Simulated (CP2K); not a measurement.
# Core excitations of N-methylacetamide

Wanted: line positions and strengths at the C K edge of N-methylacetamide.

Program: CP2K 2026.2. Level of theory: linear-response TDDFT with core-valence separation, all-electron GAPW. Results are calculated unless marked as measured.

**1. Set-up**

Bond lengths: C1–N2 1.441 Å, N2–C3 1.376 Å, C3–C4 1.505 Å, C3–O5 1.226 Å, C1–H6 1.093 Å, C1–H7 1.093 Å, C1–H8 1.092 Å, N2–H9 1.011 Å, C4–H10 1.093 Å, C4–H11 1.094 Å, C4–H12 1.094 Å. Angles: C1–N2–C3 120.8°, C1–N2–H9 118.2°, C3–N2–H9 118.7°, N2–C1–H6 110.4°, N2–C1–H7 108.6°, N2–C1–H8 108.6°, H6–C1–H7 109.5°, H6–C1–H8 110.0°, H7–C1–H8 109.8°, N2–C3–C4 114.1°, N2–C3–O5 123.8°, C4–C3–O5 122.1°, C3–C4–H10 109.1°, C3–C4–H11 111.6°.

**2. Geometry**

The start structure is a rough guess, built from the bonding pattern.

File run.inp:

```
&GLOBAL
  PROJECT mol
  RUN_TYPE GEO_OPT
  PRINT_LEVEL LOW
  PREFERRED_DIAG_LIBRARY SCALAPACK
&END GLOBAL
&MOTION
  &GEO_OPT
    OPTIMIZER BFGS
    MAX_ITER 60
    MAX_FORCE 6.0E-4
    MAX_DR 6.0E-3
    RMS_DR 3.0E-3
  &END GEO_OPT
&END MOTION
&FORCE_EVAL
  &DFT
    BASIS_SET_FILE_NAME BASIS_MOLOPT_UZH
    POTENTIAL_FILE_NAME POTENTIAL_UZH
    CHARGE 0
    &MGRID
      CUTOFF 320
      REL_CUTOFF 40
    &END MGRID
    &SCF
      EPS_SCF 1.0E-6
      MAX_SCF 60
    &END SCF
    &XC
      &XC_FUNCTIONAL PBE
      &END XC_FUNCTIONAL
    &END XC
  &END DFT
  &SUBSYS
    &CELL
      ABC 13 13 13
      PERIODIC XYZ
    &END CELL
    &TOPOLOGY
      &CENTER_COORDINATES
      &END CENTER_COORDINATES
    &END TOPOLOGY
    &COORD
      C     1.876500    0.111300    0.201200
      N     0.543400   -0.369000   -0.061400
      C    -0.533100    0.488400   -0.036700
      C    -1.863400   -0.189700   -0.227500
      O    -0.438600    1.698600    0.137800
      H     2.041600    1.069400   -0.298800
      H     1.996000    0.238300    1.280400
      H     2.591200   -0.629000   -0.165500
      H     0.373900   -1.364200   -0.001200
      H    -2.380500   -0.240300    0.734200
      H    -1.746300   -1.202000   -0.624200
      H    -2.460700    0.388100   -0.938300
    &END COORD
    &KIND C
      BASIS_SET TZV2P-MOLOPT-PBE-GTH-q4
      POTENTIAL GTH-PBE-q4
    &END KIND
    &KIND N
      BASIS_SET TZV2P-MOLOPT-PBE-GTH-q5
      POTENTIAL GTH-PBE-q5
    &END KIND
    &KIND O
      BASIS_SET TZV2P-MOLOPT-PBE-GTH-q6
      POTENTIAL GTH-PBE-q6
    &END KIND
    &KIND H
      BASIS_SET TZV2P-MOLOPT-PBE-GTH-q1
      POTENTIAL GTH-PBE-q1
    &END KIND
  &END SUBSYS
&END FORCE_EVAL
```

Run with:

```console
OMP_NUM_THREADS=2 cp2k.psmp -i run.inp -o run.out
```

Numbers of over 12 decimals in the logs are rounded to 6 here.

Output:

```text
 [... set-up and first SCF ...]
    16 DIIS/Diag.  0.15E-06    1.1     0.00000012       -47.2175990574 -1.38E-12
  *** SCF run converged in    16 steps ***
  Electronic density on regular grids:        -30.0000000091       -0.0000000091
  Core density on regular grids:               29.9999999982       -0.0000000018
  Total charge density on r-space grids:       -0.0000000109
  Total charge density g-space grids:          -0.0000000109
  Overlap energy of the core charge distribution:               2.2193e-06
[...]
Total charge density on r-space grids:        0.0000000554
  Total charge density g-space grids:           0.0000000554
  Overlap energy of the core charge distribution:               1.94269e-06
  Self energy of the core charge distribution:               -116.228451
  Core Hamiltonian energy:                                     35.265336
  Hartree energy:                                              47.534159
  Exchange-correlation energy:                                -13.791153
  Total energy:                                               -47.220107
 ENERGY| Total FORCE_EVAL ( QS ) energy [hartree]            -47.220107
```

It took 5.1 min on 2 threads of Arm Neoverse V2, shared host; peak memory 1.2 GiB.

The optimisation converged. Bond lengths (Å): C1–N2 1.455, N2–C3 1.372, C3–C4 1.519, C3–O5 1.236, C–H 1.096 to 1.101, N–H 1.013.

**3. C K edge, PBEh(45%), aug-cc-pVDZ**

One atom of each bonding pattern is excited: C1 (bonded to N and 3 H), C3 (bonded to C, N and O) and C4 (bonded to C and 3 H).

File run.inp:

```
&GLOBAL
  PROJECT mol
  RUN_TYPE ENERGY
  PRINT_LEVEL LOW
  PREFERRED_DIAG_LIBRARY SCALAPACK
&END GLOBAL
&FORCE_EVAL
  &DFT
    BASIS_SET_FILE_NAME EMSL_BASIS_SETS
    POTENTIAL_FILE_NAME POTENTIAL
    AUTO_BASIS RI_XAS MEDIUM
    CHARGE 0
    &MGRID
      CUTOFF 300
      REL_CUTOFF 50
      NGRIDS 5
    &END MGRID
    &QS
      METHOD GAPW
    &END QS
    &POISSON
      PERIODIC NONE
      PSOLVER WAVELET
    &END POISSON
    &SCF
      SCF_GUESS ATOMIC
      EPS_SCF 1.0E-07
      MAX_SCF 60
    &END SCF
    &XC
      &XC_FUNCTIONAL
        &HYB_GGA_XC_PBEH
          _BETA 0.45
        &END HYB_GGA_XC_PBEH
      &END XC_FUNCTIONAL
      &HF
        FRACTION 0.45
        &MEMORY
          MAX_MEMORY 3600
        &END MEMORY
      &END HF
    &END XC
    &XAS_TDP
      &DONOR_STATES
        DEFINE_EXCITED BY_INDEX
        ATOM_LIST 1 3 4
        STATE_TYPES 1s 1s 1s
        N_SEARCH 5
        LOCALIZE
      &END DONOR_STATES
      TAMM_DANCOFF T
      N_EXCITED 30
      GRID C 150 200
      &KERNEL
        RI_REGION 3
        &XC_FUNCTIONAL
          &HYB_GGA_XC_PBEH
            _BETA 0.45
          &END HYB_GGA_XC_PBEH
        &END XC_FUNCTIONAL
        &EXACT_EXCHANGE
          FRACTION 0.45
        &END EXACT_EXCHANGE
      &END KERNEL
    &END XAS_TDP
    &LOCALIZE
    &END LOCALIZE
  &END DFT
  &SUBSYS
    &CELL
      ABC 14 14 14
      PERIODIC NONE
    &END CELL
    &TOPOLOGY
      &CENTER_COORDINATES
      &END CENTER_COORDINATES
    &END TOPOLOGY
    &COORD
      C     1.899389    0.053078    0.190531
      N     0.536249   -0.388949   -0.062597
      C    -0.523877    0.479541   -0.000900
      C    -1.896428   -0.142018   -0.196906
      O    -0.365353    1.687635    0.208398
      H     2.054539    1.028217   -0.286119
      H     2.101861    0.166738    1.266480
      H     2.600903   -0.675501   -0.231548
      H     0.354085   -1.378075   -0.184849
      H    -2.429274   -0.132887    0.763720
      H    -1.862438   -1.174357   -0.569115
      H    -2.469654    0.476578   -0.897095
    &END COORD
    &KIND C
      BASIS_SET aug-cc-pVDZ
      POTENTIAL ALL
    &END KIND
    &KIND N
      BASIS_SET aug-cc-pVDZ
      POTENTIAL ALL
    &END KIND
    &KIND O
      BASIS_SET aug-cc-pVDZ
      POTENTIAL ALL
    &END KIND
    &KIND H
      BASIS_SET aug-cc-pVDZ
      POTENTIAL ALL
    &END KIND
  &END SUBSYS
&END FORCE_EVAL
```

Output:

```text
[banner, memory and clock lines left out]
 [... set-up lines ...]
 [... banner ...]
 TOTAL NUMBERS AND MAXIMUM NUMBERS
  Total number of            - Atomic kinds:                                   4
                             - Atoms:                                         12
                             - Shell sets:                                    75
                             - Shells:                                        80
                             - Primitive Cartesian functions:                134
                             - Cartesian basis functions:                    188
                             - Spherical basis functions:                    178
  Maximum angular momentum of the orbital basis functions:                     2
 SCF PARAMETERS         Density guess:                                    ATOMIC
                        max_scf:                                              60
                        max_scf_history:                                       0
                        max_diis:                                              4
                        eps_scf:                                        1.00E-07
                        eps_scf_history:                                0.00E+00
                        eps_diis:                                       1.00E-01
                        eps_eigval:                                     1.00E-05
                        level_shift [a.u.]:                             0.000000
                        Mixing method:                           DIRECT_P_MIXING
                        No outer SCF
 Extrapolation method: initial_guess
 Number of electrons:                                                         40
 Number of occupied orbitals:                                                 20
 Number of molecular orbitals:                                                20
 Number of orbital functions:                                                178
 Number of independent orbital functions:                                    178
 SCF WAVEFUNCTION OPTIMIZATION
  Step     Update method      Time    Convergence         Total energy    Change
     1 P_Mix/Diag. 0.40E+00   12.2     0.51874817      -249.4905010101 -2.49E+02
     2 P_Mix/Diag. 0.40E+00    3.0     0.31996345      -248.8229183712  6.68E-01
     3 P_Mix/Diag. 0.40E+00    3.0     0.19555815      -248.5384290768  2.84E-01
     4 P_Mix/Diag. 0.40E+00    3.0     0.11958664      -248.4128308775  1.26E-01
     5 P_Mix/Diag. 0.40E+00    2.9     0.07307043      -248.3542677887  5.86E-02
     6 DIIS/Diag.  0.45E-02    2.9     0.05043739      -248.3253595604  2.89E-02
     7 DIIS/Diag.  0.15E-02    3.0     0.00018116      -248.2912702538  3.41E-02
     8 DIIS/Diag.  0.15E-02    3.0     0.00247366      -248.2912711607 -9.07E-07
     9 DIIS/Diag.  0.17E-02    3.0     0.00064474      -248.2912747204 -3.56E-06
    10 DIIS/Diag.  0.30E-03    3.0     0.00015887      -248.2912758598 -1.14E-06
    11 DIIS/Diag.  0.89E-04    3.1     0.00004525      -248.2912759251 -6.54E-08
    12 DIIS/Diag.  0.27E-04    3.1     0.00001133      -248.2912759305 -5.33E-09
    13 DIIS/Diag.  0.92E-05    3.0     0.00000520      -248.2912759310 -5.32E-10
    14 DIIS/Diag.  0.60E-05    3.1     0.00000372      -248.2912759311 -8.68E-11
    15 DIIS/Diag.  0.42E-05    3.1     0.00000147      -248.2912759311 -1.19E-11
    16 DIIS/Diag.  0.55E-06    3.1     0.00000024      -248.2912759311 -6.39E-12
    17 DIIS/Diag.  0.33E-06    3.1     0.00000012      -248.2912759311 -2.84E-13
    18 DIIS/Diag.  0.43E-07    3.1     8.3404E-09      -248.2912759311 -8.53E-14
  *** SCF run converged in    18 steps ***
  Electronic density on regular grids:        -30.6445527202        9.3554472798
  Core density on regular grids:               40.0000000000       -0.0000000000
  Hard and soft densities (Lebedev):         -197.8021508057     -188.4467031733
  Total Rho_soft + Rho1_hard - Rho1_soft      -40.0000003525
  Total charge density (r-space):              -0.0000003525
  Total Rho_soft + Rho0_soft (g-space):        -0.0000004211
  Overlap energy of the core charge distribution:               5.75067e-06
  Self energy of the core charge distribution:               -217.921255
  Core Hamiltonian energy:                                    -32.391615
  Hartree energy:                                              77.062935
  Exchange-correlation energy:                                 -8.381654
  Hartree-Fock Exchange energy:                               -14.782702
  GAPW| Exc from hard and soft atomic rho1:                   -10.950627
  GAPW| local Eh = 1 center integrals:                        -40.926364
  Total energy:                                              -248.291276
  !===========================================================================!
  !                              XAS TDP                                      !
  !    Starting TDDFPT driven X-rays absorption spectroscopy calculations     !
  !===========================================================================!
  # Create and initialize the XAS_TDP environment
 LOCALIZE| The spread relative to a set of orbitals is computed
 LOCALIZE| Orbitals to be localized: Those with index between          1 and        5
 LOCALIZE| Spread defined by the Berry phase operator
 LOCALIZE| Optimal unitary transformation generated by Jacobi algorithm
  XAS_TDP| Reference calculation: Restricted Closed-Shell Kohn-Sham
  XAS_TDP| Tamm-Dancoff Approximation (TDA): On
  XAS_TDP| Transition Dipole Representation: VELOCITY
  XAS_TDP| EPS_PGF_XAS: 1.0E-05 (= EPS_PGF_ORB)
  XAS_TDP| EPS_FILTER: 1.0E-10
  XAS_TDP| Radial Grid(s) Info: Kind,  na,  nr
                                   C, 150, 200
  XAS_TDP| RI Region's Radius:  3.00 Ang
  XAS_TDP| XC Kernel Functional(s) used for the kernel:
 [... set-up lines ...]
  XAS_TDP| Exact Exchange Kernel: Yes
  EXACT_EXCHANGE| Scale: 0.450
  EXACT_EXCHANGE| Potential : Coulomb
  EXACT_EXCHANGE| EPS_SCREENING: 1.0E-08
  XAS_TDP| Overlap matrix occupation:  1.00
  # Localizing core orbitals for better identification
    Spread Functional     sum_in -w_i ln(|z_in|^2)    sum_in w_i(1-|z_in|^2)
                          sum_in w_i(1-|z_in|^2)/n
    Initial Spread (Berry) :                 0.4197064582        0.4193592247
                                             0.0838718449
    Localization by iterative Jacobi rotation
    Localization  for spin   1 converged in      2 iterations
    Spread Functional     sum_in -w_i ln(|z_in|^2)    sum_in w_i(1-|z_in|^2)
                          sum_in w_i(1-|z_in|^2)/n
    Total Spread (Berry) :                   0.4196587304        0.4193115852
                                             0.0838623170
  # Diagonalize localized MOs wrt the KS matrix in the subspace of each excited
    atom for better donor state identification.
  # Assign the relevant subset of the    5  lowest energy MOs to excited atoms
                    Associated    Associated        Distance to   MO spread (Ang^2)
  Spin  MO index    atom index     atom kind    MO center (Ang)   -w_i ln(|z_ij|^2)
     1         3             3             C          8.243E-05           2.755E-02
     1         4             1             C          7.632E-05           2.756E-02
     1         5             4             C          8.009E-06           2.757E-02
  # Integrating the xc kernel on the atomic grids ...
      Excited atom, natoms in RI_REGION:
                 1                    8
                 3                   11
                 4                    8
  # Computing the RI 3-center Coulomb integrals ...
  # Computing the RI 3-center Exchange integrals for batch    1(/   2) of 2 atoms of kind: C
  # Start of calculations for donor state of type 1s for atom   3 of kind C
    The following localized MO(s) have been associated with the donor state(s)
    based on the overlap with the components of a minimal STO basis:
                                             Spin   MO index     overlap(sum)
                                                1          3          0.99821
    The next best overlap for spin 1 is 0.00000 for MO with index    1
    Mulliken population analysis retricted to the associated MO(s) yields:
                                                  Spin  MO index     charge
                                                     1         3      0.999
    Calculations done:
    First singlet XAS excitation energy (eV):                283.323853
  # Start of calculations for donor state of type 1s for atom   4 of kind C
    The following localized MO(s) have been associated with the donor state(s)
    based on the overlap with the components of a minimal STO basis:
                                             Spin   MO index     overlap(sum)
                                                1          5          0.99146
    The next best overlap for spin 1 is 0.00000 for MO with index    1
    Mulliken population analysis retricted to the associated MO(s) yields:
                                                  Spin  MO index     charge
                                                     1         5      0.991
    Calculations done:
    First singlet XAS excitation energy (eV):                283.775686
  # Computing the RI 3-center Exchange integrals for batch    2(/   2) of 1 atoms of kind: C
  # Start of calculations for donor state of type 1s for atom   1 of kind C
    The following localized MO(s) have been associated with the donor state(s)
    based on the overlap with the components of a minimal STO basis:
                                             Spin   MO index     overlap(sum)
                                                1          4          0.99483
    The next best overlap for spin 1 is 0.00000 for MO with index    1
    Mulliken population analysis retricted to the associated MO(s) yields:
                                                  Spin  MO index     charge
                                                     1         4      0.995
    Calculations done:
    First singlet XAS excitation energy (eV):                284.407038
  !===========================================================================!
  !     End of TDDFPT driven X-rays absorption spectroscopy calculations      !
  !===========================================================================!
 ENERGY| Total FORCE_EVAL ( QS ) energy [hartree]           -248.291276
```

Elapsed: 76 s, on 2 threads; peak memory 2 GiB.

178 basis functions. The leading line of an atom is its first one with 35 % of the strongest within 2.5 eV of its lowest line over the strength cut. The first lines with a strength over 0.0015, states within 0.01 eV together:

```tsv
atom	energy (eV)	states	strength, one atom
C1 (bonded to N and 3 H)	284.41	1	0.0106
	285.14	1	0.0077
	285.38	1	0.0123
	285.56	1	0.0115
	285.80	1	0.0102
	286.25	1	0.0093
	286.54	1	0.0059
C3 (bonded to C, N and O)	283.32	1	0.0746
	287.79	1	0.0016
	288.46	1	0.0067
	289.17	1	0.0040
	289.26	1	0.0027
	290.08	1	0.0026
	290.15	1	0.0020
C4 (bonded to C and 3 H)	283.78	1	0.0071
	283.89	1	0.0047
	284.60	1	0.0174
	285.10	1	0.0077
	285.21	1	0.0102
	285.66	1	0.0022
	285.97	1	0.0035
```

On this uncorrected scale the thresholds (GW2X ionisation energy less its shift, from the run below) lie at C1 286.7, C3 288.8 and C4 286.1 eV; lines above them are discretised continuum.

Broadened with Gaussians of full width 0.5 eV, alike atoms added (oscillator strength per eV; rows of zeros left out):

```tsv
E (eV)	sum	C1	C3	C4
282.75	0.004	0.000	0.004	0.000
283.00	0.044	0.000	0.044	0.000
283.25	0.132	0.000	0.131	0.001
283.50	0.107	0.000	0.099	0.007
283.75	0.040	0.000	0.019	0.020
284.00	0.020	0.003	0.001	0.016
284.25	0.027	0.015	0.000	0.012
284.50	0.048	0.018	0.000	0.030
284.75	0.039	0.008	0.000	0.031
285.00	0.047	0.017	0.000	0.030
285.25	0.071	0.040	0.000	0.031
285.50	0.065	0.051	0.000	0.014
285.75	0.051	0.039	0.000	0.011
286.00	0.047	0.024	0.000	0.023
286.25	0.056	0.024	0.000	0.033
286.50	0.044	0.020	0.000	0.024
286.75	0.035	0.018	0.000	0.017
287.00	0.061	0.037	0.001	0.024
287.25	0.095	0.047	0.000	0.048
287.50	0.082	0.027	0.001	0.054
287.75	0.062	0.034	0.003	0.024
288.00	0.071	0.057	0.004	0.011
288.25	0.071	0.048	0.008	0.015
288.50	0.073	0.033	0.013	0.027
288.75	0.060	0.024	0.009	0.026
289.00	0.034	0.013	0.011	0.010
289.25	0.023	0.006	0.013	0.004
289.50	0.015	0.006	0.007	0.003
289.75	0.014	0.005	0.006	0.004
290.00	0.018	0.003	0.011	0.004
290.25	0.019	0.001	0.015	0.003
290.50	0.031	0.000	0.024	0.006
290.75	0.044	0.001	0.033	0.010
291.00	0.036	0.004	0.021	0.011
```

(Continued in part 2 of 3.)

[Banner, clock and machine lines of the logs are left out without a mark of their own.]

[Logs are printed without paths, hosts, clocks, repeated set-up lines and the standing remarks that a program may print on its own settings, such as how far it seeks lower states.]

[Hosts, paths, dates, database ids (printed as entryN), source tags and the programs' standing remarks are cut or masked in the printed files.]
